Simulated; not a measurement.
Computed results, one entry a study.

```cif
data_lacub
_symmetry_space_group_name_H-M 'P-6m2'
_symmetry_Int_Tables_number 187
_cell_length_a 3.7894
_cell_length_b 3.7894
_cell_length_c 4.2490
_cell_angle_alpha 90.000
_cell_angle_beta 90.000
_cell_angle_gamma 120.000
_cell_volume 52.84
loop_
_atom_site_label
_atom_site_type_symbol
_atom_site_symmetry_multiplicity
_atom_site_Wyckoff_symbol
_atom_site_fract_x
_atom_site_fract_y
_atom_site_fract_z
_atom_site_occupancy
La1 La 1 a 0.00000 0.00000 0.00000 1
B1 B 1 d 0.33333 0.66667 0.50000 1
Cu1 Cu 1 f 0.66667 0.33333 0.50000 1
_calc_subject 'LaCuB in the AlB2 type: Migdal–Eliashberg transition temperature'
_calc_method 'DFT PBE, scalar-relativistic, plane waves, PAW'
_calc_program 'unnamed code'
_calc_settings_of_one_run 'cutoff 420 eV, 9×9×6 k-mesh, Methfessel-Paxton occupations, smearing width 0.2 eV, 12×12×12 scattering mesh, 3×3×2 q-mesh'
_calc_cost '8 runs, 16 min in all on 4 threads of Intel Xeon 6975P-C (Granite Rapids), shared host (the runs of this entry)'
_calc_notes 'The structure was built from a prototype and need not be the compound’s stable phase. The resistivity is not converged: the component that moves most changes by 28 % between the two finest meshes at 300 K. The structure is a hand-built model. By the run’s own test λ is not converged in the fine mesh: it moves by 10 % between the two finest, and by up to 15 % in the other runs. The run’s transport test calls it not converged in the mesh; ρ(300 K) moves by 28 % in the component that moves most. The compound is a prototype filled by a generator; whether it can be made, and whether it orders so, was not tested. μ* is a typed number, phonons are harmonic, and spin fluctuations are left out; at μ* = 0.13 McMillan’s formula turns 1 % in λ into about 3.6 % in Tc.'
_calc_meshes 'q 3×3×2, k 9×9×6, scattering 12×12×12'
_calc_coupling_constant_lambda '0.614'
_calc_log_mean_phonon_energy_omega_log '16.3 meV'
_calc_allen_dynes_tc_at_mu_star_0p1 '4.77 K'
_calc_allen_dynes_tc_at_mu_star_0p13 '3.39 K'
_calc_anisotropic_eliashberg_tc_at_mu_star_0p1 '4.14 K'
_calc_anisotropic_eliashberg_tc_at_mu_star_0p13 '2.84 K'
```

[Logs are printed without paths, hosts, clocks, repeated set-up lines and the standing remarks that a program may print on its own settings, such as how far it seeks lower states.]

[Hosts, paths, dates, database ids (printed as entryN), source tags and the programs' standing remarks are cut or masked in the printed files.]
